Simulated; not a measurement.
```xyz
10
Lattice="5.770 0.000 0.000 1.442 2.498 0.000 0.000 0.000 26.318" Properties=species:S:1:pos:R:3 subject="Simulated STM of Co monolayer on Au(111), started ferromagnetic" method="plane-wave DFT, PBE, built-in PAW; Tersoff-Hamann images (and 1 further level or step)" program="unnamed code" settings_of_one_run="cutoff 420 eV, 12×24×1 k-mesh, Fermi-Dirac occupations, smearing width 0.05 eV, collinear spin, surface Co monolayer on Au(111), started ferromagnetic, biases (-0.3, -1, -2, 0.3, 1, 2) V, heights (3.5) Å, PAW set soft 2, starting moments 0 0 0 0 0 0 0 0 3 3 μB" cost="4 runs, 69 min in all on 4 threads of Arm Neoverse V2, shared host (the runs of this entry)" notes="The run is spin-polarised, with a total moment of 3.79 μB a cell (absolute 4.41). The program’s warnings: minimisation memory short, moment headroom below auto and published levels not confirmed. The in-plane cell was held at the value typed in, not relaxed. Spin-orbit coupling is left out, which matters for the bands of elements this heavy." work_function="4.86 eV" filled_states_sample_bias_minus_0p3_v_setpoint_the_mean_density_at_3p5_a="corrugation 0.044 Å, highest over Co" filled_states_sample_bias_minus_1_v_setpoint_the_mean_density_at_3p5_a="corrugation 0.0066 Å, too flat to name a site" filled_states_sample_bias_minus_2_v_setpoint_the_mean_density_at_3p5_a="corrugation 0.011 Å, highest over Co" empty_states_sample_bias_plus_0p3_v_setpoint_the_mean_density_at_3p5_a="corrugation 0.051 Å, highest over Co" empty_states_sample_bias_plus_1_v_setpoint_the_mean_density_at_3p5_a="corrugation 0.033 Å, highest over Co" empty_states_sample_bias_plus_2_v_setpoint_the_mean_density_at_3p5_a="corrugation 0.030 Å, highest over Co"
Au    2.885    1.666    8.500
Au    5.770    1.666    8.500
Au    0.000    0.000   10.856
Au    2.885    0.000   10.856
Au    1.439    0.841   13.315
Au    4.324    0.841   13.315
Au    2.877    1.686   15.789
Au    5.762    1.686   15.789
Co   -0.007    0.020   17.876
Co    2.878    0.020   17.876
```

[Logs are printed without paths, hosts, clocks, repeated set-up lines and the standing remarks that a program may print on its own settings, such as how far it seeks lower states.]

[Hosts, paths, dates, database ids (printed as entryN), source tags and the programs' standing remarks are cut or masked in the printed files.]
